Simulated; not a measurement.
# Levels of theory for the phonons of RbLiPdC2 (built on the sites of a database entry of Rb2PdC2), part 3 of 4

Wanted: the same phonon run on RbLiPdC2 (built on the sites of a database entry of Rb2PdC2) at several levels of theory.

DFT PBEsol, scalar-relativistic, plane waves, PAW (the session's first sound run).

So far, highest optical mode at the zone centre (no LO-TO term) (cm⁻¹): step 5 (phonons at this level, cutoff 420 eV, task phonons by …, PBEsol, PAW) 1837; step 7 (LDA, PAW, cell volume -4.6 %) 1868.

The structure was built from a prototype and need not be the compound's stable phase.

**8. Relaxation at the next level, cutoff 420 eV, level PBE, PAW**

PBE is the common GGA; it tends to give cells a little large. The cell is relaxed at this level first, starting from the base cell; the level goes from PBEsol, PAW to PBE, PAW.

This step: DFT PBE, scalar-relativistic, plane waves, PAW.

input.yaml

```yaml
crystal:
  lattice:
    - [4.9020718397, -2.9553e-06, 0.0]
    - [-2.4510333605, 4.245320222, 0.0]
    - [0.0, 0.0, 5.1991044126]
  atoms:
    - { symbol: Rb, position: [0.3333333333, 0.6666666667, 0.3222507774] }
    - { symbol: Li, position: [0.6666666667, 0.3333333333, 0.7998857971] }
    - { symbol: Pd, position: [0.0, 0.0, -0.042929062] }
    - { symbol: C, position: [0.0, 0.0, 0.3384919836] }
    - { symbol: C, position: [0.0, 0.0, 0.5823005041] }
kpoints:
  mp_grid: { grid: [6, 6, 6] }
hamiltonian:
  xc: pbe
scf:
  occupations: { method: fixed }
output:
  forces: true
  stress: true
  eigenvalues: true
relax:
  adjacent_minimum: "off"
  f_tol: 0.001
  max_steps: 60
  cell: { stress_tol: 0.01 }
```

Command:

```sh
$ dft run input.yaml --threads 8 --pin off --max-ram 14336MiB --backend cpu --events-out ev --progress --plain --runs-dir out
```

Numbers of over 12 decimals in the logs are rounded to 6 here.

The program printed:

```text
[...]
Crystal: 5 atoms, lattice volume = 108.198 Å³
Basis set: ecut = 420 eV, 2123 PW (Γ), exchange–correlation on 72×72×72 points (8 copies of the dense FFT grid, shifted against one another)
Bands: 24, of which v1, the nominal top of the filled ones, is band 19 counted from 1 (18 counted from 0)
Symmetry: 6 space group operations
[...]
k-points: 34 of 216 (time reversal used)
[...]
- [-2.505363, 4.339423, 4.781760762185131e-18]
    - [0, 5.856069621372965e-18, 5.242101]
  atoms:
    - { symbol: Rb, position: [0.333333, 0.666667, 0.341234] }
    - { symbol: Li, position: [0.666667, 0.333333, 0.824227] }
    - { symbol: Pd, position: [-3.1900209736277797e-19, -6.380035285259855e-19, -0.057006] }
    - { symbol: C, position: [-3.090957933203698e-19, -6.181909411293573e-19, 0.324852] }
    - { symbol: C, position: [-3.536704291032719e-19, -7.073401196061098e-19, 0.566693] }
[key lines of the parts left out:]
SCF converged after 8 iterations
Free energy (F): -10946.078710 eV
Fermi energy:    4.323887 eV
P = ⅓ Tr σ = 0.0015 GPa (0.015 kbar)
```

The job ended after 20 s (8 threads of Arm Neoverse V2, shared host; peak memory 0.53 GiB).

Step by step:

```tsv
step	energy less that of the first step (eV)	largest force component (eV/Å)	pressure (GPa)	volume (Å³)
1	0.0000	0.3269	1.80	108.20
2	-0.0213	0.1121	0.13	113.29
3	-0.0234	0.0763	-0.03	113.41
4	-0.0242	0.0139	-0.06	113.33
5	-0.0247	0.0528	-0.04	113.42
6	-0.0217	0.6379	-0.38	113.64
7	-0.0249	0.0076	-0.01	113.52
8	-0.0249	0.0023	0.00	113.72
9	-0.0249	0.0015	0.00	113.72
10	-0.0249	0.0030	0.00	113.74
11	-0.0249	0.0002	0.00	113.73
12*	-0.0295	0.0027	0.05	113.73
13	-0.0293	0.0026	0.00	113.97
14	-0.0293	0.0007	0.00	113.98
15*	-0.0295	0.0006	0.00	113.98
```

Relaxation steps marked * repeat the geometry before them on a plane-wave basis chosen anew for their cell, so energy and pressure can jump there. Relaxation steps 6, 10 were tried and not accepted.

Forces are held to the 6 operations that the run works with; a distortion that breaks them can't arise in this run.

```tsv
conventional cell, symmetrised	before	after	change
a (Å)	4.902	5.011	+2.2 %
b (Å)	4.902	5.011	+2.2 %
c (Å)	5.199	5.242	+0.8 %
volume (Å³/atom)	21.64	22.80	+5.3 %
```

The atoms that moved most (Å, as changes of fractional coordinates times the final cell):

```tsv
atom	dx	dy	dz	length
Li2	0.000	0.000	0.128	0.128
Rb1	0.000	0.000	0.100	0.100
C5	0.000	0.000	-0.082	0.082
Pd3	0.000	0.000	-0.074	0.074
C4	0.000	0.000	-0.072	0.072
```

The relaxed structure:

```cif
data_structure
_symmetry_space_group_name_H-M 'P 1'
_symmetry_Int_Tables_number 1
_cell_length_a 5.0107
_cell_length_b 5.0107
_cell_length_c 5.2421
_cell_angle_alpha 90.000
_cell_angle_beta 90.000
_cell_angle_gamma 120.000
_cell_volume 113.98
loop_
_atom_site_label
_atom_site_type_symbol
_atom_site_fract_x
_atom_site_fract_y
_atom_site_fract_z
_atom_site_occupancy
Rb1 Rb 0.33333 0.66667 0.34123 1
Li2 Li 0.66667 0.33333 0.82423 1
Pd3 Pd 0.00000 0.00000 0.94299 1
C4 C 0.00000 0.00000 0.32485 1
C5 C 0.00000 0.00000 0.56669 1
```

The volume is 22.80 Å³/atom, +5.3 % against the base level.

**9. Phonons at this level, cutoff 420 eV, task phonons by linear response (run 3)**

Phonons at this level's own cell.

input.yaml

```yaml
crystal:
  lattice:
    - [5.0107318817, -3.0208e-06, 0.0]
    - [-2.5053633247, 4.3394226115, 0.0]
    - [0.0, 0.0, 5.2421006609]
  atoms:
    - { symbol: Rb, position: [0.3333333333, 0.6666666667, 0.3412341418] }
    - { symbol: Li, position: [0.6666666667, 0.3333333333, 0.8242267118] }
    - { symbol: Pd, position: [0.0, 0.0, -0.0570062487] }
    - { symbol: C, position: [0.0, 0.0, 0.3248519505] }
    - { symbol: C, position: [0.0, 0.0, 0.5666934448] }
kpoints:
  mp_grid: { grid: [6, 6, 6] }
hamiltonian:
  xc: pbe
scf:
  occupations: { method: fixed }
output:
  eigenvalues: true
phonons:
  method: dfpt
  dielectric: true
  rigid_motions: translations
```

The program printed:

```text
[...]
Crystal: 5 atoms, lattice volume = 113.983 Å³
Basis set: ecut = 420 eV, 2219 PW (Γ), exchange–correlation on 72×72×72 points (8 copies of the dense FFT grid, shifted against one another)
Bands: 24, of which v1, the nominal top of the filled ones, is band 19 counted from 1 (18 counted from 0)
Symmetry: 6 space group operations
k-points: 68 of 216 (irreducible under 2 space group operations, time reversal used)
[...]
ω (cm⁻¹)  modes    IR ((D/Å)²/amu)
[...]
optical modes at Γ + LO–TO along q̂ = [0.0000, 1.0000, 0.0000]:
      ω (cm⁻¹)  modes    IR ((D/Å)²/amu)
[...]
optical modes at Γ + LO–TO along q̂ = [0.0000, 0.0000, 1.0000]:
      ω (cm⁻¹)  modes    IR ((D/Å)²/amu)
[...]
309.40      2             1.0753
        387.23      2             0.6349
        535.68      1             0.4191
       1826.77      1             2.3665
[key lines of the parts left out:]
SCF converged after 11 iterations
Free energy (F): -10946.078710 eV
Fermi energy:    4.323890 eV
```

It took 83 s on 8 threads; peak memory 3.5 GiB.

Without the LO-TO term. Patterns of degenerate modes are one choice out of their space. Modes at Γ, with each element's share of the kinetic energy:

```tsv
mode	frequency (cm⁻¹)	symmetry	Rb %	Li %	Pd %	C %
1	0.0	acoustic	38	3	48	11
2	0.0	acoustic	38	3	48	11
3	0.0	acoustic	38	3	48	11
4	32.4	A1	54	4	33	8
5	89.3	E	2	87	8	3
6	89.3	E	2	87	8	3
7	116.3	E	56	9	35	0
8	116.3	E	56	9	35	0
9	155.6	A1	7	93	0	0
10	309.4	E	2	1	8	89
11	309.4	E	2	1	8	89
12	387.2	E	2	0	1	97
13	387.2	E	2	0	1	97
14	535.1	A1	0	0	19	81
15	1825.7	A1	0	0	0	100
```

The highest optical mode at the zone centre (no LO-TO term) is 1825.7 cm⁻¹, -11.6 cm⁻¹ against the base run, at a volume +5.3 % from the base. Acoustic zeros apart, the lowest mode solved is real, 32.4 cm⁻¹.

The log warns of the k mesh: “the force constants stand on the 6×6×6 k-mesh, whose period is 10.34 times the interband length at k = (0.0000, -0.5000, -0.5000), direct gap 0.945 eV, under 14: take them and everything formed from them as unconverged”.

**10. Relaxation at the next level, cutoff 420 eV, level RPBE, PAW**

RPBE binds more weakly than PBE, so it marks the soft end of the GGA family. The cell is relaxed at this level first, starting from the base cell; the level goes from PBEsol, PAW to RPBE, PAW.

This step: DFT RPBE, scalar-relativistic, plane waves, PAW.

input.yaml

```yaml
crystal:
  lattice:
    - [4.9020718397, -2.9553e-06, 0.0]
    - [-2.4510333605, 4.245320222, 0.0]
    - [0.0, 0.0, 5.1991044126]
  atoms:
    - { symbol: Rb, position: [0.3333333333, 0.6666666667, 0.3222507774] }
    - { symbol: Li, position: [0.6666666667, 0.3333333333, 0.7998857971] }
    - { symbol: Pd, position: [0.0, 0.0, -0.042929062] }
    - { symbol: C, position: [0.0, 0.0, 0.3384919836] }
    - { symbol: C, position: [0.0, 0.0, 0.5823005041] }
kpoints:
  mp_grid: { grid: [6, 6, 6] }
hamiltonian:
  xc: rpbe
scf:
  occupations: { method: fixed }
output:
  forces: true
  stress: true
  eigenvalues: true
relax:
  adjacent_minimum: "off"
  f_tol: 0.001
  max_steps: 60
  cell: { stress_tol: 0.01 }
```

The program printed:

```text
[...]
Crystal: 5 atoms, lattice volume = 108.198 Å³
Basis set: ecut = 420 eV, 2123 PW (Γ), exchange–correlation on 72×72×72 points (8 copies of the dense FFT grid, shifted against one another)
Bands: 24, of which v1, the nominal top of the filled ones, is band 19 counted from 1 (18 counted from 0)
Symmetry: 6 space group operations
[...]
k-points: 34 of 216 (time reversal used)
[...]
cell:  # Å, volume = 120.0956 Å³
    - [5.126728, -3.090728657172185e-6, 0]
    - [-2.563361, 4.439878, 9.5278373226308e-18]
    - [0, 1.16684379410367e-17, 5.276136]
  atoms:
    - { symbol: Rb, position: [0.333333, 0.666667, 0.367072] }
    - { symbol: Li, position: [0.666667, 0.333333, 0.857252] }
[...]
- { symbol: C, position: [-7.540293520836284e-19, -1.5080571294627645e-18, 0.305218] }
    - { symbol: C, position: [-8.148882105923979e-19, -1.6297747193835051e-18, 0.546340] }
[key lines of the parts left out:]
SCF converged after 8 iterations
Free energy (F): -10964.047972 eV
Fermi energy:    4.139742 eV
P = ⅓ Tr σ = 0.0009 GPa (0.009 kbar)
```

It took 23 s on 8 threads; peak memory 0.54 GiB.

The steps of the relaxation:

```tsv
step	energy less that of the first step (eV)	largest force component (eV/Å)	pressure (GPa)	volume (Å³)
1	0.0000	0.2595	3.49	108.20
2	-0.0823	0.1071	0.27	118.35
3	-0.0888	0.1255	-0.02	118.62
4	-0.0914	0.0579	-0.10	118.56
5	-0.0933	0.0629	-0.09	118.75
6	-0.0948	0.0820	-0.02	119.17
7	-0.0950	0.0221	0.00	119.38
8	-0.0950	0.0021	0.00	119.42
9	-0.0950	0.0021	-0.01	119.47
10	-0.0950	0.0032	0.00	119.45
11	-0.0950	0.0019	0.00	119.45
12	-0.0950	0.0002	0.00	119.46
13*	-0.1050	0.0057	0.10	119.46
14	-0.1049	0.0037	-0.04	120.17
15	-0.1049	0.0021	0.00	120.09
16	-0.1049	0.0002	0.00	120.10
17*	-0.1052	0.0000	0.00	120.10
```

Relaxation steps marked * repeat the geometry before them on a plane-wave basis chosen anew for their cell, so energy and pressure can jump there.

The run keeps the 6 symmetry operations that it works with, so distortions that break them were not tested.

```tsv
conventional cell, symmetrised	before	after	change
a (Å)	4.902	5.127	+4.6 %
b (Å)	4.902	5.127	+4.6 %
c (Å)	5.199	5.276	+1.5 %
volume (Å³/atom)	21.64	24.02	+11.0 %
```

The atoms that moved most (Å, as changes of fractional coordinates times the final cell):

```tsv
atom	dx	dy	dz	length
Li2	0.000	0.000	0.303	0.303
Rb1	0.000	0.000	0.236	0.236
C5	0.000	0.000	-0.190	0.190
C4	0.000	0.000	-0.176	0.176
Pd3	0.000	0.000	-0.174	0.174
```

Final coordinates:

```cif
data_structure
_symmetry_space_group_name_H-M 'P 1'
_symmetry_Int_Tables_number 1
_cell_length_a 5.1267
_cell_length_b 5.1267
_cell_length_c 5.2761
_cell_angle_alpha 90.000
_cell_angle_beta 90.000
_cell_angle_gamma 120.000
_cell_volume 120.10
loop_
_atom_site_label
_atom_site_type_symbol
_atom_site_fract_x
_atom_site_fract_y
_atom_site_fract_z
_atom_site_occupancy
Rb1 Rb 0.33333 0.66667 0.36707 1
Li2 Li 0.66667 0.33333 0.85725 1
Pd3 Pd 0.00000 0.00000 0.92412 1
C4 C 0.00000 0.00000 0.30522 1
C5 C 0.00000 0.00000 0.54634 1
```

The volume is 24.02 Å³/atom, +11.0 % against the base level.

The cell grew by 11.0 % in volume. First to last step the energy falls by 0.105 eV, across changes of basis; the largest move, 0.30 Å, is that of Li2.

**11. Phonons at this level, cutoff 420 eV, task phonons by linear response (run 4)**

Phonons at this level's own cell.

input.yaml

```yaml
crystal:
  lattice:
    - [5.1267275563, -3.0907e-06, 0.0]
    - [-2.5633611015, 4.4398778474, 0.0]
    - [0.0, 0.0, 5.2761359076]
  atoms:
    - { symbol: Rb, position: [0.3333333333, 0.6666666667, 0.3670723727] }
    - { symbol: Li, position: [0.6666666667, 0.3333333333, 0.8572520174] }
    - { symbol: Pd, position: [0.0, 0.0, -0.0758823943] }
    - { symbol: C, position: [0.0, 0.0, 0.3052175568] }
    - { symbol: C, position: [0.0, 0.0, 0.5463404476] }
kpoints:
  mp_grid: { grid: [6, 6, 6] }
hamiltonian:
  xc: rpbe
scf:
  occupations: { method: fixed }
output:
  eigenvalues: true
phonons:
  method: dfpt
  dielectric: true
  rigid_motions: translations
```

The program printed:

```text
[...]
Crystal: 5 atoms, lattice volume = 120.096 Å³
Basis set: ecut = 420 eV, 2375 PW (Γ), exchange–correlation on 72×72×72 points (8 copies of the dense FFT grid, shifted against one another)
Bands: 24, of which v1, the nominal top of the filled ones, is band 19 counted from 1 (18 counted from 0)
Symmetry: 6 space group operations
k-points: 68 of 216 (irreducible under 2 space group operations, time reversal used)
[...]
ω (cm⁻¹)  modes    IR ((D/Å)²/amu)
[...]
optical modes at Γ + LO–TO along q̂ = [0.0000, 1.0000, 0.0000]:
      ω (cm⁻¹)  modes    IR ((D/Å)²/amu)
[...]
optical modes at Γ + LO–TO along q̂ = [0.0000, 0.0000, 1.0000]:
      ω (cm⁻¹)  modes    IR ((D/Å)²/amu)
[...]
313.99      2             1.3726
        372.41      2             0.2698
        516.51      1             0.1148
       1806.17      1             1.0754
[key lines of the parts left out:]
SCF converged after 12 iterations
Free energy (F): -10964.047972 eV
Fermi energy:    4.139741 eV
```

Elapsed: 94 s, on 8 threads; peak memory 3.6 GiB.

The highest optical mode at the zone centre (no LO-TO term) is 1805.7 cm⁻¹, -31.7 cm⁻¹ against the base run, at a volume +11.0 % from the base. Acoustic zeros apart, the lowest mode solved is real, 19.0 cm⁻¹.

The log warns of the k mesh: “the force constants stand on the 6×6×6 k-mesh, whose period is 10.48 times the interband length at k = (0.0000, -0.5000, -0.5000), direct gap 0.913 eV, under 14: take them and everything formed from them as unconverged”.

**12. Relaxation at the next level, cutoff 420 eV, level revPBE, PAW**

revPBE binds more weakly than PBE, so it marks the soft end of the GGA family. The cell is relaxed at this level first, starting from the base cell; the level goes from PBEsol, PAW to revPBE, PAW.

This step: DFT revPBE, scalar-relativistic, plane waves, PAW.

input.yaml

```yaml
crystal:
  lattice:
    - [4.9020718397, -2.9553e-06, 0.0]
    - [-2.4510333605, 4.245320222, 0.0]
    - [0.0, 0.0, 5.1991044126]
  atoms:
    - { symbol: Rb, position: [0.3333333333, 0.6666666667, 0.3222507774] }
    - { symbol: Li, position: [0.6666666667, 0.3333333333, 0.7998857971] }
    - { symbol: Pd, position: [0.0, 0.0, -0.042929062] }
    - { symbol: C, position: [0.0, 0.0, 0.3384919836] }
    - { symbol: C, position: [0.0, 0.0, 0.5823005041] }
kpoints:
  mp_grid: { grid: [6, 6, 6] }
hamiltonian:
  xc: revpbe
scf:
  occupations: { method: fixed }
output:
  forces: true
  stress: true
  eigenvalues: true
  write_density: true
  write_potential: true
  elf: true
  volumetric_format: npy
relax:
  adjacent_minimum: "off"
  f_tol: 0.001
  max_steps: 60
  cell: { stress_tol: 0.01 }
```

The program printed:

```text
[...]
Crystal: 5 atoms, lattice volume = 108.198 Å³
Basis set: ecut = 420 eV, 2123 PW (Γ), exchange–correlation on 72×72×72 points (8 copies of the dense FFT grid, shifted against one another)
Bands: 24, of which v1, the nominal top of the filled ones, is band 19 counted from 1 (18 counted from 0)
Symmetry: 6 space group operations
[...]
k-points: 34 of 216 (time reversal used)
[...]
cell:  # Å, volume = 118.7638 Å³
    - [5.102066, -3.075860945012917e-6, 0]
    - [-2.551030, 4.418520, 8.497362675780103e-18]
    - [0, 1.0406448566173115e-17, 5.268191]
  atoms:
    - { symbol: Rb, position: [0.333333, 0.666667, 0.355918] }
    - { symbol: Li, position: [0.666667, 0.333333, 0.842448] }
[...]
- { symbol: C, position: [-5.564840277547291e-19, -1.1129668933559258e-18, 0.313935] }
[...]
[key lines of the parts left out:]
SCF converged after 7 iterations
Free energy (F): -10958.971870 eV
Fermi energy:    4.181038 eV
P = ⅓ Tr σ = 0.0020 GPa (0.020 kbar)
```

Elapsed: 23 s, on 8 threads; peak memory 0.54 GiB; 2.8 min of CPU time.

Step by step:

```tsv
step	energy less that of the first step (eV)	largest force component (eV/Å)	pressure (GPa)	volume (Å³)
1	0.0000	0.2700	3.13	108.20
2	-0.0665	0.1006	0.23	117.38
3	-0.0715	0.1104	-0.01	117.59
4	-0.0733	0.0479	-0.08	117.51
5	-0.0747	0.0568	-0.07	117.65
6	-0.0756	0.0715	-0.02	118.00
7	-0.0758	0.0214	0.00	118.18
8	-0.0758	0.0012	0.00	118.21
9	-0.0757	0.0012	0.00	118.22
10	-0.0758	0.0007	0.00	118.22
11*	-0.0844	0.0057	0.09	118.22
12	-0.0842	0.0047	-0.02	118.90
13	-0.0843	0.0009	0.00	118.76
14*	-0.0847	0.0011	0.00	118.76
15	-0.0847	0.0002	0.00	118.76
16*	-0.0847	0.0002	0.00	118.76
```

Relaxation steps marked * repeat the geometry before them on a plane-wave basis chosen anew for their cell, so energy and pressure can jump there. Relaxation step 9 was tried and not accepted.

The run keeps the 6 symmetry operations that it works with, so distortions that break them were not tested.

```tsv
conventional cell, symmetrised	before	after	change
a (Å)	4.902	5.102	+4.1 %
b (Å)	4.902	5.102	+4.1 %
c (Å)	5.199	5.268	+1.3 %
volume (Å³/atom)	21.64	23.75	+9.8 %
```

The atoms that moved most (Å, as changes of fractional coordinates times the final cell):

```tsv
atom	dx	dy	dz	length
Li2	0.000	0.000	0.224	0.224
Rb1	0.000	0.000	0.177	0.177
C5	0.000	0.000	-0.142	0.142
Pd3	0.000	0.000	-0.130	0.130
C4	0.000	0.000	-0.129	0.129
```

The volume is 23.75 Å³/atom, +9.8 % against the base level.

The cell grew by 9.8 % in volume. From the first step to the last the energy fell by 0.085 eV, across changes of basis, and the largest move was 0.22 Å (Li2).

**13. Phonons at this level, cutoff 420 eV, task phonons by linear response (run 5)**

Phonons at this level's own cell.

input.yaml

```yaml
crystal:
  lattice:
    - [5.1020658283, -3.0759e-06, 0.0]
    - [-2.5510302504, 4.418520157, 0.0]
    - [0.0, 0.0, 5.2681910012]
  atoms:
    - { symbol: Rb, position: [0.3333333333, 0.6666666667, 0.3559180768] }
    - { symbol: Li, position: [0.6666666667, 0.3333333333, 0.8424476761] }
    - { symbol: Pd, position: [0.0, 0.0, -0.0675561617] }
    - { symbol: C, position: [0.0, 0.0, 0.3139349992] }
    - { symbol: C, position: [0.0, 0.0, 0.5552554098] }
kpoints:
  mp_grid: { grid: [6, 6, 6] }
hamiltonian:
  xc: revpbe
scf:
  occupations: { method: fixed }
output:
  eigenvalues: true
phonons:
  method: dfpt
  dielectric: true
  rigid_motions: translations
```

The program printed:

```text
[...]
Crystal: 5 atoms, lattice volume = 118.764 Å³
Basis set: ecut = 420 eV, 2327 PW (Γ), exchange–correlation on 72×72×72 points (8 copies of the dense FFT grid, shifted against one another)
Bands: 24, of which v1, the nominal top of the filled ones, is band 19 counted from 1 (18 counted from 0)
Symmetry: 6 space group operations
k-points: 68 of 216 (irreducible under 2 space group operations, time reversal used)
[...]
ω (cm⁻¹)  modes    IR ((D/Å)²/amu)
[...]
optical modes at Γ + LO–TO along q̂ = [0.0000, 1.0000, 0.0000]:
      ω (cm⁻¹)  modes    IR ((D/Å)²/amu)
[...]
optical modes at Γ + LO–TO along q̂ = [0.0000, 0.0000, 1.0000]:
      ω (cm⁻¹)  modes    IR ((D/Å)²/amu)
[...]
310.61      2             1.2371
        375.98      2             0.4065
        520.97      1             0.2111
       1810.59      1             1.5511
[key lines of the parts left out:]
SCF converged after 12 iterations
Free energy (F): -10958.971870 eV
Fermi energy:    4.181038 eV
```

Run time: 92 s. Hardware: 8 threads; peak memory 3.6 GiB; 11 min of CPU time.

The highest optical mode at the zone centre (no LO-TO term) is 1809.9 cm⁻¹, -27.4 cm⁻¹ against the base run, at a volume +9.8 % from the base. Acoustic zeros apart, the lowest mode solved is real, 24.8 cm⁻¹.

The log warns of the k mesh: “the force constants stand on the 6×6×6 k-mesh, whose period is 10.48 times the interband length at k = (0.0000, -0.5000, -0.5000), direct gap 0.938 eV, under 14: take them and everything formed from them as unconverged”.

[end of part 3 of 4]

[Logs are printed without paths, hosts, clocks, repeated set-up lines and the standing remarks that a program may print on its own settings, such as how far it seeks lower states.]

[Hosts, paths, dates, database ids (printed as entryN), source tags and the programs' standing remarks are cut or masked in the printed files.]
